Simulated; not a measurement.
# Gaps and decay in GaN/AlN stacks, part 2 of 4

How do the layer thicknesses change the gap of GaN/AlN? The crystals are GaN zinc blende(001) and AlN zinc blende(001), on a common net of side 3.164 Å (-1.7 % and +1.7 % against typed lattice constants near PBE's). Layer spacings come from each crystal relaxed along the normal on that net, and the joins take bond lengths estimated from both crystals. The stacks are then relaxed. The first steps treat the bulk crystals alone. LDA has lattice constants of its own, so the true strain differs.

LDA DFT, plane waves, PAW files (the session's first sound run).

So far, gap on path (eV): step 3 (band edges, strain -0.0166, crystal GaN zinc blende(001)) 1.90.

### Step 4. Relaxing along the normal, strain 0.0169, crystal AlN zinc blende(001)

System of this step: AlN. Symmetry: I-4m2, No. 119, tetragonal system. The conventional cell has a = 3.164 Å, b = 3.164 Å, c = 4.348 Å, α = 90.00°, β = 90.00°, γ = 90.00°. Nearest to Al lie 4 N at 1.92 Å. N has 4 Al at 1.92 Å nearest. Farther neighbours and most contacts between anions are not listed.

The crystal is held to the common net and relaxed along the normal.

input.yaml reads:

```yaml
crystal:
  lattice:
    - [3.164, 0.0, 0.0]
    - [0.0, 3.164, 0.0]
    - [0.0, 0.0, 4.3477998021]
  atoms:
    - { symbol: Al, position: [0.0, 0.0, 0.0] }
    - { symbol: "N", position: [0.5, 0.0, 0.25] }
    - { symbol: Al, position: [0.5, 0.5, 0.5] }
    - { symbol: "N", position: [0.0, 0.5, 0.75] }
kpoints:
  mp_grid: { grid: [8, 8, 6] }
scf:
  occupations: { method: fixed }
  max_iter: 120
hamiltonian:
  xc: lda
output: {}
relax:
  f_tol: 0.01
  max_steps: 40
  cell: { fix: [a, b, angles] }
```

On the command line:

```bash
dft run input.yaml --threads 4 --pin off --max-ram 10240MiB --backend cpu --events-out ev --progress --plain --runs-dir out
```

Numbers of over 12 decimals in the logs are rounded to 6 here.

Log:

```text
[...]
Crystal: 4 atoms, lattice volume = 43.525 Å³
Basis set: ecut = 420 eV, 847 PW (Γ)
Bands: 12, of which v1, the nominal top of the filled ones, is band 8 counted from 1 (7 counted from 0)
Symmetry: 16 space group operations
[...]
k-points: 60 of 384 (time reversal used)
[...]
SCF iter   1: F=—  HF=-1779.528479 eV  |F-HF|=—  |Δ(HF+E_count)|=         —  Δρ=8.80e-3  dr2=3.95e-2  ethr=1.77e-3  ⟨swp⟩=4.8  Hψ=4007  notcnv=0  defer=85
[...]
SCF iter   6: F=-1779.516678 eV  HF=-1779.516678 eV  |F-HF|=1.86e-11  |Δ(HF+E_count)|=   1.40e-9  Δρ=4.50e-7  dr2=4.32e-11  ethr=7.53e-11  ⟨swp⟩=1.9  Hψ=2160  notcnv=0
SCF 1 converged in 6 iterations: F = -1779.516678 eV  dr2 = 4.32e-11
[...]
relax step   1: F+E_penalty+E_count = -1779.51667806 eV  Δ(F+E_penalty+E_count) = +0.000e0 eV  max|allowed force component| = 5.551e-17 eV/Å  Δτ_max = 0.0000 Å  P = -11.492 GPa  Ω = 43.525 Å³  fix = [a, b, alpha, beta, gamma]  reactions: a -12.727, b -12.727 GPa  (6 SCF iters, dr2 threshold 1.00e-7 eV, accepted)
Crystal: 4 atoms, lattice volume = 42.672 Å³
Basis set: ecut = 420 eV, 831 PW (Γ)
[...]
SCF iter   5: F=-1779.555258 eV  HF=-1779.555258 eV  |F-HF|=7.66e-10  |Δ(HF+E_count)|=   3.98e-8  Δρ=2.87e-6  dr2=1.94e-9  ethr=2.50e-9  ⟨swp⟩=3.1  Hψ=1865  notcnv=0
SCF 2 converged in 5 iterations: F = -1779.555258 eV  dr2 = 1.94e-9
[...]
relax step   2: F+E_penalty+E_count = -1779.55525840 eV  Δ(F+E_penalty+E_count) = -3.858e-2 eV  max|allowed force component| = 2.160e-16 eV/Å  Δτ_max = 0.0000 Å  P = -8.111 GPa  Ω = 42.672 Å³  energy of the carried Pulay correction = +3.471e-3 eV  fix = [a, b, alpha, beta, gamma]  reactions: a -10.086, b -10.086 GPa  (5 SCF iters, dr2 threshold 4.00e-7 eV, accepted)
Crystal: 4 atoms, lattice volume = 41.942 Å³
Basis set: ecut = 420 eV, 823 PW (Γ)
[...]
SCF iter   5: F=-1779.567768 eV  HF=-1779.567768 eV  |F-HF|=3.54e-10  |Δ(HF+E_count)|=   2.84e-8  Δρ=2.43e-6  dr2=1.19e-9  ethr=2.50e-9  ⟨swp⟩=3.1  Hψ=1865  notcnv=0
SCF 3 converged in 5 iterations: F = -1779.567768 eV  dr2 = 1.19e-9
[...]
relax step   3: F+E_penalty+E_count = -1779.56776846 eV  Δ(F+E_penalty+E_count) = -1.251e-2 eV  max|allowed force component| = 2.134e-16 eV/Å  Δτ_max = 0.0000 Å  P = -5.016 GPa  Ω = 41.942 Å³  energy of the carried Pulay correction = +6.495e-3 eV  fix = [a, b, alpha, beta, gamma]  reactions: a -7.522, b -7.522 GPa  (5 SCF iters, dr2 threshold 4.00e-7 eV, accepted)
[...]
relax step   4: F+E_penalty+E_count = -1779.56297493 eV  Δ(F+E_penalty+E_count) = +4.794e-3 eV  max|allowed force component| = 2.010e-16 eV/Å  Δτ_max = 0.0000 Å  P = -5.215 GPa  Ω = 41.942 Å³  fix = [a, b, alpha, beta, gamma]  reactions: a -7.656, b -7.656 GPa  stress off target by 3.34e-1 GPa on what of the cell is left free  SCF on the basis re-selected at this cell (its energy is not comparable with the rows above)  (5 SCF iters)
[...]
relax step   5: F+E_penalty+E_count = -1779.56327970 eV  Δ(F+E_penalty+E_count) = -3.048e-4 eV  max|allowed force component| = 3.018e-16 eV/Å  Δτ_max = 0.0000 Å  P = -4.959 GPa  Ω = 41.883 Å³  energy of the carried Pulay correction = +2.443e-4 eV  fix = [a, b, alpha, beta, gamma]  reactions: a -7.440, b -7.440 GPa  (4 SCF iters, dr2 threshold 2.79e-7 eV, accepted)
[...]
SCF iter   4: F=-1779.563108 eV  HF=-1779.563108 eV  |F-HF|=6.82e-13  |Δ(HF+E_count)|=  2.12e-10  Δρ=1.47e-7  dr2=2.46e-12  ethr=1.00e-12  ⟨swp⟩=3.0  Hψ=2959  notcnv=0
SCF 6 converged in 4 iterations: F = -1779.563108 eV  dr2 = 2.46e-12
relax step   6: F+E_penalty+E_count = -1779.56310829 eV  Δ(F+E_penalty+E_count) = +1.714e-4 eV  max|allowed force component| = 3.044e-16 eV/Å  Δτ_max = 0.0000 Å  P = -4.964 GPa  Ω = 41.883 Å³  fix = [a, b, alpha, beta, gamma]  reactions: a -7.441, b -7.441 GPa  stress off target by 7.94e-3 GPa on what of the cell is left free  SCF on the basis re-selected at this cell (its energy is not comparable with the rows above)  (4 SCF iters)
[...]
SCF converged after 4 iterations
Free energy (F): -1779.563108 eV
[...]
Internal energy: -1779.563108 eV  (E = F + TS)
E sigma→0 (E₀):  -1779.563108 eV
Fermi energy:    6.805726 eV
[...]
--- Stress (GPa, compression-positive) ---
       -7.441334       0.000000       0.000000
        0.000000      -7.441334       0.000000
        0.000000       0.000000      -0.007936
  P = ⅓ Tr σ = -4.9635 GPa (-49.635 kbar)
--- Relaxed structure (4 steps of the walk, 4 accepted, 2 SCFs on fresh bases) ---
[...]
cell:  # Å, volume = 41.8831 Å³
    - [3.164, 0.0, 0]
    - [0.0, 3.164, 0]
    - [0, 0, 4.183754]
  atoms:
    - { symbol: Al, position: [0, 0, 0] }
    - { symbol: N, position: [0.500000, 0, 0.250000] }
    - { symbol: Al, position: [0.500000, 0.500000, 0.500000] }
    - { symbol: N, position: [0, 0.500000, 0.75] }
```

Elapsed: 1.5 s, on 4 threads of AMD EPYC 9R45, shared host; peak memory 0.4 GiB; 5 s of CPU time.

Relaxation path:

```csv
step,energy less that of the first step (eV),largest force component (eV/Å),pressure (GPa),volume (Å³)
1,0.0000,0.0000,-11.49,43.53
2,-0.0386,0.0000,-8.11,42.67
3,-0.0511,0.0000,-5.02,41.94
4*,-0.0463,0.0000,-5.22,41.94
5,-0.0466,0.0000,-4.96,41.88
6*,-0.0464,0.0000,-4.96,41.88
```

Relaxation steps marked * repeat the geometry before them on a plane-wave basis chosen anew for their cell, so energy and pressure can jump there.

Forces are held to the 16 operations that the run works with; a distortion that breaks them can't arise in this run.

```csv
"conventional cell, symmetrised",before,after,change
a (Å),3.164,3.164,+0.0 %
b (Å),3.164,3.164,+0.0 %
c (Å),4.348,4.184,-3.8 %
volume (Å³/atom),10.88,10.47,-3.8 %
```

The relaxed structure:

```cif
data_structure
_symmetry_space_group_name_H-M 'P 1'
_symmetry_Int_Tables_number 1
_cell_length_a 3.1640
_cell_length_b 3.1640
_cell_length_c 4.1838
_cell_angle_alpha 90.000
_cell_angle_beta 90.000
_cell_angle_gamma 90.000
_cell_volume 41.88
loop_
_atom_site_label
_atom_site_type_symbol
_atom_site_fract_x
_atom_site_fract_y
_atom_site_fract_z
_atom_site_occupancy
Al1 Al 0.00000 0.00000 0.00000 1
N2 N 0.50000 0.00000 0.25000 1
Al3 Al 0.50000 0.50000 0.50000 1
N4 N 0.00000 0.50000 0.75000 1
```

Numbers from this step:

| Quantity | Value |
| --- | --- |
| free energy | -1779.5631 eV |
| Fermi energy | 6.806 eV |
| pressure | -4.964 GPa |

### Step 5. Band edges, strain 0.0169, crystal AlN zinc blende(001)

The band edges of the next crystal.

input.yaml, as its differences from that of step 4:

```diff
@@ -4,3 +4,3 @@
     - [0.0, 3.164, 0.0]
-    - [0.0, 0.0, 4.3477998021]
+    - [0.0, 0.0, 4.1837539418]
   atoms:
@@ -12,2 +12,3 @@
   mp_grid: { grid: [8, 8, 6] }
+  band_path: { path: [VBM, CBM], npoints: 24 }
 scf:
@@ -17,6 +18,7 @@
   xc: lda
-output: {}
-relax:
-  f_tol: 0.01
-  max_steps: 40
-  cell: { fix: [a, b, angles] }
+output:
+  eigenvalues: true
+checkpoint:
+  write: AlN.run
+  compress: false
+  write_wavefunctions: false
```

Log:

```text
[...]
Crystal: 4 atoms, lattice volume = 41.883 Å³
Basis set: ecut = 420 eV, 821 PW (Γ)
Bands: 12, of which v1, the nominal top of the filled ones, is band 8 counted from 1 (7 counted from 0)
Symmetry: 16 space group operations
[...]
k-points: 60 of 384 (time reversal used)
[...]
SCF iter   1: F=—  HF=-1779.574826 eV  |F-HF|=—  |Δ(HF+E_count)|=         —  Δρ=8.93e-3  dr2=3.84e-2  ethr=1.77e-3  ⟨swp⟩=4.9  Hψ=4005  notcnv=0  defer=95
[...]
SCF iter   6: F=-1779.563108 eV  HF=-1779.563108 eV  |F-HF|=1.09e-11  |Δ(HF+E_count)|=  7.66e-10  Δρ=4.16e-7  dr2=3.26e-11  ethr=6.20e-11  ⟨swp⟩=2.8  Hψ=3381  notcnv=0
SCF 1 converged in 6 iterations: F = -1779.563108 eV  dr2 = 3.26e-11
[...]
SCF converged after 6 iterations
Free energy (F): -1779.563108 eV
[...]
Internal energy: -1779.563108 eV  (E = F + TS)
E sigma→0 (E₀):  -1779.563108 eV
Fermi energy:    6.805728 eV
[...]
--- Band table (eV; the first three rows and the last of 60) ---
  k-point 0: bands = [... 4 lower, 4.4942, 6.5609, 6.5609, 6.8057, 9.7120, 10.8024, 14.3239, 18.9018]
  k-point 1: bands = [... 4 lower, 4.6084, 6.1787, 6.3898, 6.3898, 10.2157, 11.4890, 14.5401, 18.3779]
  k-point 2: bands = [... 4 lower, 4.9348, 5.0078, 5.9536, 5.9536, 11.5012, 12.6152, 15.1776, 17.2764]
  k-point 59: bands = [... 4 lower, 3.1333, 3.1333, 3.8811, 3.8811, 13.0734, 13.0734, 17.8133, 17.8133]
```

Wall time 0.82 s (4 threads); peak memory 0.38 GiB.

This step gave:

```
gap on the k-mesh : 2.906 eV
gap on path       : 2.906 eV, by band count; negative where bands overlap
```

Levels at VBM (eV): -4.67, -2.31, -2.31, -0.24, -0.24, 0.00, 2.91, 4.00, 7.52.

The searched edges give 2.91 eV, as on the mesh.

### Step 6. Relaxing the interfaces, stack GaN 2 / AlN 2, atomic layers of each crystal 2×2

System of this step: GaN (2) / AlN (2). The cell holds 4 atoms: 1 Ga, 2 N and 1 Al. Cell: a = 3.164 Å, b = 3.164 Å, c = 4.310 Å, α = 90.0°, β = 90.0°, γ = 90.0°. Regions: 0: GaN, 2 atoms (1 Ga and 1 N); 1: AlN, 2 atoms (1 Al and 1 N). The structure's axis is c.

The stack is relaxed at a fixed cell, since the spacings at the joins were only estimated. The total length stays as laid.

input.yaml reads:

```yaml
crystal:
  lattice:
    - [3.164, 0.0, 0.0]
    - [0.0, 3.164, 0.0]
    - [0.0, 0.0, 4.3095153978]
  atoms:
    - { symbol: Ga, position: [0.0, 0.0, 0.0] }
    - { symbol: "N", position: [0.5, 0.0, 0.2572292962] }
    - { symbol: Al, position: [0.5, 0.5, 0.5052014072] }
    - { symbol: "N", position: [0.0, 0.5, 0.7479058389] }
kpoints:
  mp_grid: { grid: [8, 8, 6] }
scf:
  occupations: { method: fixed }
  max_iter: 120
hamiltonian:
  xc: lda
output:
  eigenvalues: false
  forces: true
relax:
  f_tol: 0.02
  max_steps: 40
```

Log:

```text
settings of this run that can trade accuracy for cost: output.eigenvalues: false. Do not mix this run's numbers with those of runs without the same settings; the input reference describes each key
[...]
Crystal: 4 atoms, lattice volume = 43.142 Å³
Basis set: ecut = 420 eV, 839 PW (Γ)
Bands: 17, of which v1, the nominal top of the filled ones, is band 13 counted from 1 (12 counted from 0)
Symmetry: 4 space group operations
[...]
k-points: 100 of 384 (time reversal used)
[...]
SCF iter   1: F=—  HF=-4971.872021 eV  |F-HF|=—  |Δ(HF+E_count)|=         —  Δρ=1.12e-2  dr2=5.40e-2  ethr=1.77e-3  ⟨swp⟩=4.8  Hψ=7391  notcnv=0  defer=154
[...]
SCF iter   6: F=-4971.855685 eV  HF=-4971.855685 eV  |F-HF|=2.98e-7  |Δ(HF+E_count)|=   2.70e-7  Δρ=3.07e-5  dr2=3.93e-7  ethr=5.76e-9  ⟨swp⟩=2.0  Hψ=5653  notcnv=0
SCF 1 converged in 6 iterations: F = -4971.855685 eV  dr2 = 3.93e-7
[...]
relax step   1: F+E_penalty+E_count = -4971.85568453 eV  Δ(F+E_penalty+E_count) = +0.000e0 eV  max|allowed force component| = 6.029e-1 eV/Å  Δτ_max = 0.0000 Å  (6 SCF iters, dr2 threshold 1.00e-5 eV, accepted)
[...]
SCF iter   5: F=-4971.870567 eV  HF=-4971.870567 eV  |F-HF|=1.97e-7  |Δ(HF+E_count)|=   7.44e-7  Δρ=6.91e-5  dr2=7.58e-7  ethr=3.26e-8  ⟨swp⟩=3.7  Hψ=4761  notcnv=0
SCF 2 converged in 5 iterations: F = -4971.870567 eV  dr2 = 7.58e-7
relax step   2: F+E_penalty+E_count = -4971.87056688 eV  Δ(F+E_penalty+E_count) = -1.488e-2 eV  max|allowed force component| = 2.877e-1 eV/Å  Δτ_max = 0.0131 Å  (5 SCF iters, dr2 threshold 2.27e-5 eV, accepted)
SCF iter   1: F=—  HF=-4971.875065 eV  |F-HF|=—  |Δ(HF+E_count)|=         —  Δρ=1.77e-3  dr2=1.69e-3  ethr=6.69e-5  ⟨swp⟩=4.0  Hψ=4804  notcnv=0  defer=100
[...]
SCF iter   5: F=-4971.874446 eV  HF=-4971.874447 eV  |F-HF|=2.02e-7  |Δ(HF+E_count)|=   2.62e-7  Δρ=6.04e-5  dr2=5.78e-7  ethr=1.61e-8  ⟨swp⟩=4.0  Hψ=5187  notcnv=0
SCF 3 converged in 5 iterations: F = -4971.874446 eV  dr2 = 5.78e-7
relax step   3: F+E_penalty+E_count = -4971.87444648 eV  Δ(F+E_penalty+E_count) = -3.880e-3 eV  max|allowed force component| = 5.092e-3 eV/Å  Δτ_max = 0.0120 Å  (5 SCF iters, dr2 threshold 5.17e-6 eV, accepted)
[...]
SCF iter   3: F=-4971.874447 eV  HF=-4971.874447 eV  |F-HF|=5.90e-8  |Δ(HF+E_count)|=   3.21e-8  Δρ=1.57e-5  dr2=8.23e-8  ethr=3.85e-10  ⟨swp⟩=4.0  Hψ=5729  notcnv=0
SCF 4 converged in 3 iterations: F = -4971.874447 eV  dr2 = 8.23e-8
relax step   4: F+E_penalty+E_count = -4971.87444662 eV  Δ(F+E_penalty+E_count) = -1.388e-7 eV  max|allowed force component| = 5.066e-3 eV/Å  Δτ_max = 0.0000 Å  (3 SCF iters, accepted)
SCF converged after 3 iterations
Free energy (F): -4971.874447 eV
[...]
Internal energy: -4971.874447 eV  (E = F + TS)
E sigma→0 (E₀):  -4971.874447 eV
Fermi energy:    8.194987 eV
[...]
--- Forces (eV/Å), atoms counted from 1 ---
  atom   1  Ga     0.00000000     0.00000000     0.00348417
  atom   2  N      0.00000000     0.00000000    -0.00118286
  atom   3  Al     0.00000000     0.00000000    -0.00509873
  atom   4  N      0.00000000     0.00000000     0.00266650
  max |Σ_I F_I| component: 1.31e-4 eV/Å
--- Relaxed structure (4 steps of the walk, 4 accepted, 0 SCFs on fresh bases) ---
  F+E_penalty+E_count = -4971.87444662 eV   max|allowed force component| = 5.066e-3 eV/Å
  atoms:
    - { symbol: Ga, position: [0.0, 0.0, 0.00255832] }
    - { symbol: N, position: [0.5, 0.0, 0.263048] }
    - { symbol: Al, position: [0.5, 0.5, 0.502622] }
    - { symbol: N, position: [0.0, 0.5, 0.742108] }
[...]
```

Elapsed: 1.8 s, on 4 threads; peak memory 0.46 GiB.

The steps of the relaxation:

```csv
step,energy less that of the first step (eV),largest force component (eV/Å)
1,0.0000,0.6029
2,-0.0149,0.2877
3,-0.0188,0.0051
4,-0.0188,0.0051
```

Forces are held to the 4 operations that the run works with; a distortion that breaks them can't arise in this run.

The atoms that moved most (Å):

```csv
atom,dx,dy,dz,length
N2,0.000,0.000,0.025,0.025
N4,0.000,0.000,-0.025,0.025
Al3,0.000,0.000,-0.011,0.011
Ga1,0.000,0.000,0.011,0.011
```

Final coordinates:

```cif
data_structure
_symmetry_space_group_name_H-M 'P 1'
_symmetry_Int_Tables_number 1
_cell_length_a 3.1640
_cell_length_b 3.1640
_cell_length_c 4.3095
_cell_angle_alpha 90.000
_cell_angle_beta 90.000
_cell_angle_gamma 90.000
_cell_volume 43.14
loop_
_atom_site_label
_atom_site_type_symbol
_atom_site_fract_x
_atom_site_fract_y
_atom_site_fract_z
_atom_site_occupancy
Ga1 Ga 0.00000 0.00000 0.00256 1
N2 N 0.50000 0.00000 0.26305 1
Al3 Al 0.50000 0.50000 0.50262 1
N4 N 0.00000 0.50000 0.74211 1
```

Numbers from this step:

```yaml
free_energy: -4971.8744 eV
fermi_energy: 8.195 eV
```

The largest force component on a free atom ends at 0.0051 eV/Å.

### Step 7. Band edges of the superlattice, atomic layers of each crystal 2×2, k-mesh 8×8×6

The band edges of this cell are searched, off the mesh as well. The next step's energy window follows from its gap.

input.yaml reads:

```yaml
crystal:
  lattice:
    - [3.164, 0.0, 0.0]
    - [0.0, 3.164, 0.0]
    - [0.0, 0.0, 4.3095153978]
  atoms:
    - { symbol: Ga, position: [0.0, 0.0, 0.0025583154] }
    - { symbol: "N", position: [0.5, 0.0, 0.2630480991] }
    - { symbol: Al, position: [0.5, 0.5, 0.5026223862] }
    - { symbol: "N", position: [0.0, 0.5, 0.7421077415] }
kpoints:
  mp_grid: { grid: [8, 8, 6] }
  band_path: { path: [VBM, CBM], npoints: 24 }
scf:
  occupations: { method: fixed }
  max_iter: 120
hamiltonian:
  xc: lda
output:
  eigenvalues: true
  write_potential: true
  write_density: true
  volumetric_format: npy
  elf: true
```

Log:

```text
[...]
Crystal: 4 atoms, lattice volume = 43.142 Å³
Basis set: ecut = 420 eV, 839 PW (Γ)
Bands: 17, of which v1, the nominal top of the filled ones, is band 13 counted from 1 (12 counted from 0)
Symmetry: 4 space group operations
[...]
k-points: 100 of 384 (time reversal used)
[...]
SCF iter   1: F=—  HF=-4971.891213 eV  |F-HF|=—  |Δ(HF+E_count)|=         —  Δρ=1.14e-2  dr2=5.57e-2  ethr=1.77e-3  ⟨swp⟩=4.7  Hψ=7386  notcnv=0  defer=154
[...]
SCF iter   6: F=-4971.874447 eV  HF=-4971.874447 eV  |F-HF|=7.54e-9  |Δ(HF+E_count)|=   7.06e-8  Δρ=1.32e-5  dr2=4.93e-8  ethr=3.85e-10  ⟨swp⟩=4.7  Hψ=6510  notcnv=0
SCF 1 converged in 6 iterations: F = -4971.874447 eV  dr2 = 4.93e-8
[...]
SCF converged after 6 iterations
Free energy (F): -4971.874447 eV
[...]
Internal energy: -4971.874447 eV  (E = F + TS)
E sigma→0 (E₀):  -4971.874447 eV
Fermi energy:    8.195006 eV
[...]
--- Band table (eV; the first three rows and the last of 100) ---
  k-point 0: bands = [... 9 lower, 5.6965, 8.0995, 8.1950, 8.1950, 11.1806, 11.6305, 15.3831, 19.4482]
  k-point 1: bands = [... 9 lower, 5.8282, 7.5220, 7.9999, 7.9999, 11.6475, 12.1947, 15.5496, 18.8686]
  k-point 2: bands = [... 9 lower, 6.1901, 6.4825, 7.5173, 7.5177, 12.7093, 13.2417, 15.9421, 17.6852]
  k-point 99: bands = [... 9 lower, 4.1688, 4.9195, 4.9317, 4.9318, 14.5780, 14.5799, 17.1305, 18.9366]
```

Run time: 1.8 s. Hardware: 4 threads; peak memory 0.45 GiB; 6.4 s of CPU time.

Numbers from this step:

| Quantity | Value |
| --- | --- |
| gap on the k-mesh | 2.986 eV |
| gap on path | 2.986 eV, by band count; negative where bands overlap |

Levels at VBM (eV): -5.34, -2.50, -2.50, -0.10, 0.00, 0.00, 2.99, 3.44, 7.19.

Electrostatic potential energy in the ca plane at fractional y = 0.000, with atoms of Ga and N within 0.2 Å of it. With pseudopotentials it is smooth inside the atoms' cores, unlike the true potential.

Ten even steps from '0' (-41 eV) to '9' (13 eV), each cell a mean:
```
55579999999755
55689999999865
67767899999987
98411589999999
98200289999999
98300389999999
78644799999988
55789999999865
55589999999755
55579999999655
```
Columns run along c (4.3 Å; values clipped at the 3rd and 97th percentile), rows up along a (3.2 Å). Atoms in or near the plane, at fractional coordinates: Ga at (0.00, 0.00), N at (0.26, 0.50).

ELF in the ca plane at fractional y = 0.000, with atoms of Ga and N within 0.2 Å of it. It is the smooth field of the valence electrons, not physical close to the nuclei.

Ten even steps from '_' (0.02) to '@' (0.81), each cell a mean:
```
____::::::..________..::..__
..::--++**==::______..::::..
::==%%@@@@%%**--______..::::
++%%@@##**@@@@**::______..::
**@@%%::::%%@@##--________::
++%%@@++++@@@@**--______..::
--**@@@@%%%%##==..____....::
::::++####**==..____....::::
____::----::..______..::..__
..__..::..__________..::..__
```
Columns run along c (4.3 Å), rows up along a (3.2 Å). Atoms in or near the plane, at fractional coordinates: Ga at (0.00, 0.00), N at (0.26, 0.50).

Valence density in the ca plane at fractional y = 0.000, with atoms of Ga and N within 0.2 Å of it. It is the smooth field of the valence electrons, not physical close to the nuclei.

Ten steps, logarithmic in the rise over the least value, from '_' (0 e/Å³) to '@' (40 e/Å³), each cell a mean:
```
%%**::..______________..==##
==--::....______________::==
..::::::::....____________..
..::--====--::______________
..::========::..____________
..::--====--::______________
..::::----::..____________..
--::::::....____________..::
##++::..______________..--**
@@##--..______________..==%%
```
Columns run along c (4.3 Å), rows up along a (3.2 Å). Atoms in or near the plane, at fractional coordinates: Ga at (0.00, 0.00), N at (0.26, 0.50).

The searched edges give 2.99 eV, as on the mesh.

(Continued in part 3 of 4.)

[Logs are printed without paths, hosts, clocks, repeated set-up lines and the standing remarks that a program may print on its own settings, such as how far it seeks lower states.]

[Hosts, paths, dates, database ids (printed as entryN), source tags and the programs' standing remarks are cut or masked in the printed files.]
